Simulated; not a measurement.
# Fe/AlN/Fe: point defects in the barrier, part 4 of 11

The clean Fe/AlN/Fe junction against two with a defect, one in every cell. Both electrodes are Fe bcc(001) sqrt2 x sqrt2; the barrier is AlN rock salt(001) sqrt2 x sqrt2 (non-polar). In the first transport cell, after relaxation, the nearest pair of electrode and barrier is Fe–N at 2.54 Å, at a slant, at the lower face and Fe–N at 2.54 Å, at a slant, at the upper one. The defect repeats every 4.1 Å in its plane, so the defects form a dense ordered sheet. All share a net of side 4.07 Å, which strains the lower electrode by +1.7 % and the barrier by +0.0 %, against typed lattice constants near PBE's. The first steps treat the bulk electrodes alone.

PBE DFT, plane waves, PAW files (the session's first sound run).

So far. Step 3 (Relaxation, 32 atoms): The largest force component on a free atom ends at 0.038 eV/Å. The work functions of the outer faces are 3.82 and 3.82 eV. Step 4 (T(E) of the junction, inserted clean, gap between the …): At the Fermi level the transmission is 0.0064 (up) and 0.0021 (down), as a zone mean for one spin on this coarse mesh. At the Fermi level the layers of this cell's barrier hold from 0.0093 to 0.06 states an eV and atom.

### 5. Conductance, inserted clean, gap between the electrodes 10.35 Å

Level of this step: PBE DFT, plane waves, PAW files; ballistic transmission by layer matching between semi-infinite leads.

The conductance needs T(E) within ten thermal energies of the Fermi level, on steps under 1.5 kT, and a finer mesh (16×16), since the current can rest on few wavevectors.

The input, input.yaml:

```yaml
crystal:
  lattice:
    - [4.07, 0.0, 0.0]
    - [0.0, 4.07, 0.0]
    - [0.0, 0.0, 57.78447971]
  atoms:
    - { symbol: Fe, position: [0.0, 0.0, 0.1211397945], spin: 2.4 }
    - { symbol: Fe, position: [0.5, 0.5, 0.1211397945], spin: 2.4 }
    - { symbol: Fe, position: [0.5, 0.0, 0.1452372609], spin: 2.4 }
    - { symbol: Fe, position: [0.0, 0.5, 0.1452372609], spin: 2.4 }
    - { symbol: Fe, position: [0.0, 0.0, 0.1693347272], spin: 2.4 }
    - { symbol: Fe, position: [0.5, 0.5, 0.1693347272], spin: 2.4 }
    - { symbol: Fe, position: [0.5, 0.0, 0.1934321935], spin: 2.4 }
    - { symbol: Fe, position: [0.0, 0.5, 0.1934321935], spin: 2.4 }
    - { symbol: Fe, position: [0.0, 0.0, 0.2175296598], spin: 2.4 }
    - { symbol: Fe, position: [0.5, 0.5, 0.2175296598], spin: 2.4 }
    - { symbol: Fe, position: [0.5, 0.0, 0.2416271261], spin: 2.4 }
    - { symbol: Fe, position: [0.0, 0.5, 0.2416271261], spin: 2.4 }
    - { symbol: Fe, position: [0.0, 0.0, 0.2657245924], spin: 2.4 }
    - { symbol: Fe, position: [0.5, 0.5, 0.2657245924], spin: 2.4 }
    - { symbol: Fe, position: [0.5, 0.0, 0.2898220588], spin: 2.4 }
    - { symbol: Fe, position: [0.0, 0.5, 0.2898220588], spin: 2.4 }
    - { symbol: Fe, position: [0.0, 0.0, 0.3139195251], spin: 2.4 }
    - { symbol: Fe, position: [0.5, 0.5, 0.3139195251], spin: 2.4 }
    - { symbol: Fe, position: [0.5, 0.0, 0.3380169914], spin: 2.4 }
    - { symbol: Fe, position: [0.0, 0.5, 0.3380169914], spin: 2.4 }
    - { symbol: Fe, position: [0.0, 0.0, 0.3621144577], spin: 2.4 }
    - { symbol: Fe, position: [0.5, 0.5, 0.3621144577], spin: 2.4 }
    - { symbol: Fe, position: [0.5, 0.0, 0.386211924], spin: 2.4 }
    - { symbol: Fe, position: [0.0, 0.5, 0.386211924], spin: 2.4 }
    - { symbol: Fe, position: [0.0, 0.0, 0.4104685684], spin: 2.4 }
    - { symbol: Fe, position: [0.5, 0.5, 0.4104685684], spin: 2.4 }
    - { symbol: "N", position: [0.25, 0.25, 0.4467490137] }
    - { symbol: "N", position: [0.75, 0.75, 0.4467490137] }
    - { symbol: Al, position: [0.75, 0.25, 0.447278211] }
    - { symbol: Al, position: [0.25, 0.75, 0.447278211] }
    - { symbol: "N", position: [0.75, 0.25, 0.4824180185] }
    - { symbol: "N", position: [0.25, 0.75, 0.4824180185] }
    - { symbol: Al, position: [0.25, 0.25, 0.4823083595] }
    - { symbol: Al, position: [0.75, 0.75, 0.4823083595] }
    - { symbol: "N", position: [0.25, 0.25, 0.5175825116] }
    - { symbol: "N", position: [0.75, 0.75, 0.5175825116] }
    - { symbol: Al, position: [0.75, 0.25, 0.5176921734] }
    - { symbol: Al, position: [0.25, 0.75, 0.5176921734] }
    - { symbol: "N", position: [0.75, 0.25, 0.5532515382] }
    - { symbol: "N", position: [0.25, 0.75, 0.5532515382] }
    - { symbol: Al, position: [0.25, 0.25, 0.5527223239] }
    - { symbol: Al, position: [0.75, 0.75, 0.5527223239] }
    - { symbol: Fe, position: [0.0, 0.5, 0.5895318588], spin: 2.4 }
    - { symbol: Fe, position: [0.5, 0.0, 0.5895318588], spin: 2.4 }
    - { symbol: Fe, position: [0.5, 0.5, 0.613788076], spin: 2.4 }
    - { symbol: Fe, position: [0.0, 0.0, 0.613788076], spin: 2.4 }
    - { symbol: Fe, position: [0.0, 0.5, 0.6378855423], spin: 2.4 }
    - { symbol: Fe, position: [0.5, 0.0, 0.6378855423], spin: 2.4 }
    - { symbol: Fe, position: [0.5, 0.5, 0.6619830086], spin: 2.4 }
    - { symbol: Fe, position: [0.0, 0.0, 0.6619830086], spin: 2.4 }
    - { symbol: Fe, position: [0.0, 0.5, 0.6860804749], spin: 2.4 }
    - { symbol: Fe, position: [0.5, 0.0, 0.6860804749], spin: 2.4 }
    - { symbol: Fe, position: [0.5, 0.5, 0.7101779412], spin: 2.4 }
    - { symbol: Fe, position: [0.0, 0.0, 0.7101779412], spin: 2.4 }
    - { symbol: Fe, position: [0.0, 0.5, 0.7342754076], spin: 2.4 }
    - { symbol: Fe, position: [0.5, 0.0, 0.7342754076], spin: 2.4 }
    - { symbol: Fe, position: [0.5, 0.5, 0.7583728739], spin: 2.4 }
    - { symbol: Fe, position: [0.0, 0.0, 0.7583728739], spin: 2.4 }
    - { symbol: Fe, position: [0.0, 0.5, 0.7824703402], spin: 2.4 }
    - { symbol: Fe, position: [0.5, 0.0, 0.7824703402], spin: 2.4 }
    - { symbol: Fe, position: [0.5, 0.5, 0.8065678065], spin: 2.4 }
    - { symbol: Fe, position: [0.0, 0.0, 0.8065678065], spin: 2.4 }
    - { symbol: Fe, position: [0.0, 0.5, 0.8306652728], spin: 2.4 }
    - { symbol: Fe, position: [0.5, 0.0, 0.8306652728], spin: 2.4 }
    - { symbol: Fe, position: [0.5, 0.5, 0.8547627391], spin: 2.4 }
    - { symbol: Fe, position: [0.0, 0.0, 0.8547627391], spin: 2.4 }
    - { symbol: Fe, position: [0.0, 0.5, 0.8788602055], spin: 2.4 }
    - { symbol: Fe, position: [0.5, 0.0, 0.8788602055], spin: 2.4 }
magnetization:
  spin_polarized: true
kpoints:
  mp_grid: { grid: [8, 8, 1] }
scf:
  occupations: { method: fermi_dirac, width: 0.1 }
  max_iter: 150
hamiltonian:
  xc: pbe
output:
  transmission:
    kmesh: [16, 16]
    e_range: [-0.26, 0.27]
    de: 0.0375
    leads: [[10, 12], [54, 56]]
```

Launch:

```console
$ dft run input.yaml --threads 8 --pin off --max-ram 40960MiB --backend cuda --events-out ev --progress --plain --runs-dir out --max-vram 78GiB
```

Numbers of over 12 decimals in the logs are rounded to 6 here.

Log:

```text
[...]
Crystal: 68 atoms, lattice volume = 957.194 Å³
Basis set: ecut = 420 eV, 18737 PW (Γ)
Bands: 613, of which v1, the nominal top of the filled ones, is band 448 counted from 1 (447 counted from 0)
[...]
SCF 1 converged in 16 iterations: F = -240365.689162 eV  dr2 = 9.91e-8
[...]
SCF converged after 16 iterations
[...]
--- Transmission ---
  basis      : 145 plane waves across, 37 finite elements along
  points     : 73, standing for a mesh of 16 x 16
  on the GPU : 73 up, 73 down of these points
  filling    : by the input's occupations and mesh, since the crystals that have channels conduct as metals do. If one of these is a semiconductor, that mesh has misplaced its level
[...]
filled         : 12.0 meV over the level at which it is neutral
    channels       : 4.117188e0 up, 1.820312e0 down
    conductance    : 1.4029e15 S/m² at 300 K; may be off by some 0.0 % by where its bands' edges are placed, 4.0 % from the k-mesh, 0.5 % from the distance to neutral
[...]
filled         : 12.0 meV over the level at which it is neutral
    channels       : 4.117188e0 up, 1.820312e0 down
[...]
junction   : crystal 0 to crystal 1, 17.44 to 40.33 Å
    transmission   : 6.109438e-3 up, 1.758084e-3 down
    conductance    : 2.2375e12 S/m² at 300 K (2.3903e12 on every other point, 2.2955e12 on every other energy)
    error estimate : 2.6 % from the energy spacing and 13.9 % from band edges of the leads and from resonances (wavevectors taken as independent; lower de), 20.0 % from the k-mesh, 103.8 % from the steps of its leads' Hamiltonians or their offsets (lay more layers), 8.8 % from the distance to neutral
    resistance     : 4.4620e-1 Ω µm² beyond half of each lead's own
```

Run time: 3.4 min. Hardware: 1 × NVIDIA GB200 with 8 threads of Arm Neoverse V2, shared host; peak memory 2.6 GiB; 22 min of CPU time.

This step gave:

```
transmission at the Fermi level, spin up      : 0.006109
transmission at the Fermi level, spin down    : 0.001758
ballistic conductance of the lower lead       : 1.40e15 S/m²
ballistic conductance of the upper lead       : 1.40e15 S/m²
junction conductance                          : 2.24e12 S/m²
error estimates by source, in the log's order : 2.6, 13.9, 20, 103.8, 8.8 %
resistance-area product beyond the leads      : 0.4462 Ω um²
```

Each spin. Transmission, zone mean against energy, zero at the Fermi level:

| energy (eV) | transmission, up | transmission, down |
| --- | --- | --- |
| -0.260 | 0.00826 | 0.00560 |
| -0.223 | 0.00838 | 0.00577 |
| -0.185 | 0.00800 | 0.00571 |
| -0.147 | 0.00712 | 0.0211 |
| -0.110 | 0.00698 | 0.0133 |
| -0.072 | 0.00675 | 0.0127 |
| -0.035 | 0.00624 | 0.00448 |
| 0.003 | 0.00611 | 0.00176 |
| 0.040 | 0.00637 | 0.00116 |
| 0.077 | 0.00575 | 0.00131 |
| 0.115 | 0.00510 | 0.00185 |
| 0.152 | 0.00559 | 7.8e-4 |
| 0.190 | 0.00528 | 7.9e-4 |
| 0.228 | 0.00469 | 0.00105 |
| 0.265 | 0.00446 | 0.00218 |

Each spin. The open channels, zone mean by energy, zero at the Fermi level:

| energy (eV) | lower lead, up | upper lead, up | lower lead, down | upper lead, down |
| --- | --- | --- | --- | --- |
| -0.260 | 4.63 | 4.63 | 2.40 | 2.40 |
| -0.223 | 4.41 | 4.41 | 2.18 | 2.18 |
| -0.185 | 4.41 | 4.41 | 2.15 | 2.15 |
| -0.147 | 4.52 | 4.52 | 2.04 | 2.04 |
| -0.110 | 4.30 | 4.30 | 1.85 | 1.85 |
| -0.072 | 4.29 | 4.29 | 1.82 | 1.82 |
| -0.035 | 4.26 | 4.26 | 1.82 | 1.82 |
| 0.003 | 4.12 | 4.12 | 1.82 | 1.82 |
| 0.040 | 4.02 | 4.02 | 1.88 | 1.88 |
| 0.077 | 3.90 | 3.90 | 1.99 | 1.99 |
| 0.115 | 3.53 | 3.53 | 1.85 | 1.85 |
| 0.152 | 3.23 | 3.23 | 1.84 | 1.84 |
| 0.190 | 2.92 | 2.92 | 1.76 | 1.76 |
| 0.228 | 2.64 | 2.64 | 1.80 | 1.80 |
| 0.265 | 2.43 | 2.43 | 1.98 | 1.98 |

Transmission over k1 and k2. At 0.0025 eV from the Fermi level, spin up.

Values, 16 rows by 16 columns:
```
0.0116 0.0061 0.0020 0.0001 0.0008 0.0016 0.0012 0.0010 0.0009 0.0008 0.0017 0.0037 0.0029 0.0024 0.0063 0.0011
0.0053 0.0020 0.0000 0.0013 0.0034 0.0036 0.0038 0.0027 0.0022 0.0022 0.0034 0.0051 0.0065 0.0052 0.0025 0.0063
0.0013 0.0001 0.0013 0.0052 0.0078 0.0073 0.0056 0.0037 0.0028 0.0028 0.0042 0.0088 0.0109 0.0090 0.0052 0.0024
0.0012 0.0008 0.0034 0.0078 0.0088 0.0069 0.0040 0.0029 0.0021 0.0027 0.0037 0.0082 0.0107 0.0109 0.0065 0.0029
0.0011 0.0016 0.0036 0.0073 0.0069 0.0027 0.0077 0.0033 0.0039 0.0019 0.0008 0.0038 0.0082 0.0088 0.0051 0.0037
0.0005 0.0012 0.0038 0.0056 0.0040 0.0077 0.0036 0.0204 0.0340 0.0222 0.0013 0.0008 0.0037 0.0042 0.0034 0.0017
0.0002 0.0010 0.0027 0.0037 0.0029 0.0033 0.0204 0.0358 0.0483 0.0314 0.0222 0.0019 0.0027 0.0028 0.0022 0.0008
0.0003 0.0009 0.0022 0.0028 0.0021 0.0039 0.0340 0.0483 0.0674 0.0483 0.0340 0.0039 0.0021 0.0028 0.0022 0.0009
0.0002 0.0008 0.0022 0.0028 0.0027 0.0019 0.0222 0.0314 0.0483 0.0358 0.0204 0.0033 0.0029 0.0037 0.0027 0.0010
0.0005 0.0017 0.0034 0.0042 0.0037 0.0008 0.0013 0.0222 0.0340 0.0204 0.0036 0.0077 0.0040 0.0056 0.0038 0.0012
0.0011 0.0037 0.0051 0.0088 0.0082 0.0038 0.0008 0.0019 0.0039 0.0033 0.0077 0.0027 0.0069 0.0073 0.0036 0.0016
0.0012 0.0029 0.0065 0.0109 0.0107 0.0082 0.0037 0.0027 0.0021 0.0029 0.0040 0.0069 0.0088 0.0078 0.0034 0.0008
0.0013 0.0024 0.0052 0.0090 0.0109 0.0088 0.0042 0.0028 0.0028 0.0037 0.0056 0.0073 0.0078 0.0052 0.0013 0.0001
0.0053 0.0063 0.0025 0.0052 0.0065 0.0051 0.0034 0.0022 0.0022 0.0027 0.0038 0.0036 0.0034 0.0013 0.0000 0.0020
0.0116 0.0011 0.0063 0.0024 0.0029 0.0037 0.0017 0.0008 0.0009 0.0010 0.0012 0.0016 0.0008 0.0001 0.0020 0.0061
0.0000 0.0116 0.0053 0.0013 0.0012 0.0011 0.0005 0.0002 0.0003 0.0002 0.0005 0.0011 0.0012 0.0013 0.0053 0.0116
```
Columns: k1 (b1) from -0.5 to 0.438; rows upwards: k2 (b2) from -0.5 to 0.438.

Transmission over k1 and k2. At 0.0025 eV from the Fermi level, spin dn.

log10 of the mean of each cell. Values, 12 rows by 16 columns:
```
-2.7 -2.6 -2.6 -6.4 -4.7 -4.8 -5.1 -4.2 -3.5 -2.6 -2.5 -3.4 -4.6 -3.7 -3.4 -2.9
-2.8 -2.8 -6.2 -6.4 -5.3 -6.2 -4.4 -3.7 -2.9 -1.7 -2.0 -3.0 -4.5 -4.8 -4.7 -3.4
-4.0 -4.8 -5.2 -5.9 -5.8 -6.4 -4.5 -4.0 -3.4 -2.1 -2.7 -3.7 -5.1 -4.7 -4.5 -4.1
-2.8 -4.8 -5.0 -5.0 -5.1 -4.6 -4.5 -4.0 -2.2 -2.6 -3.8 -4.1 -4.5 -2.6 -2.4 -3.7
-2.8 -5.4 -3.9 -4.0 -4.3 -4.3 -3.9 -2.8 -2.1 -2.7 -3.1 -2.8 -4.0 -1.7 -2.0 -3.6
-3.4 -4.7 -3.0 -3.0 -4.2 -2.4 -2.1 -2.3 -2.1 -2.3 -2.1 -2.3 -4.2 -2.1 -2.5 -4.4
-2.9 -3.8 -2.0 -1.6 -4.0 -2.6 -3.0 -2.6 -2.1 -2.6 -3.8 -4.2 -4.2 -3.9 -3.8 -5.2
-2.7 -3.6 -2.2 -2.4 -4.3 -4.0 -3.8 -2.7 -2.1 -3.9 -4.4 -4.6 -4.9 -4.7 -4.8 -5.0
-3.4 -4.3 -3.4 -3.7 -5.5 -4.7 -3.9 -3.1 -2.8 -4.1 -4.6 -5.2 -5.9 -5.9 -5.2 -4.7
-3.1 -3.5 -4.6 -5.1 -4.5 -3.1 -2.1 -1.6 -2.9 -3.7 -4.4 -6.3 -5.5 -6.6 -6.2 -3.1
-2.6 -3.0 -3.6 -3.8 -4.6 -3.1 -2.3 -2.3 -3.2 -3.9 -4.8 -5.0 -4.8 -6.3 -2.8 -2.6
-2.6 -2.8 -2.6 -4.1 -4.0 -3.1 -2.7 -3.3 -3.6 -3.3 -2.7 -3.1 -4.0 -6.3 -2.5 -2.7
```
Columns: k1 (b1) from -0.5 to 0.438; rows upwards: k2 (b2) from -0.5 to 0.438.

G = 2.2e12 S/m² (1/G = 0.447 Ω µm²). The largest error estimate is 104 %, from the leads' potential steps. In the worse lead the potential repeats within 13 meV, which the program lets pass, though it still puts 104 % of error on the junction's conductance through them. By hand, Landauer's formula with T at one energy: G = (e²/h) ΣT / A = 3.874e-5 S × 0.00787 / 16.56 Å² = 1.8e12 S/m², with T summed over both spins. The printed value averages T over the Fermi window and is 1.2 times this.

(Part 4 of 11 ends here.)

[Logs are printed without paths, hosts, clocks, repeated set-up lines and the standing remarks that a program may print on its own settings, such as how far it seeks lower states.]

[Hosts, paths, dates, database ids (printed as entryN), source tags and the programs' standing remarks are cut or masked in the printed files.]
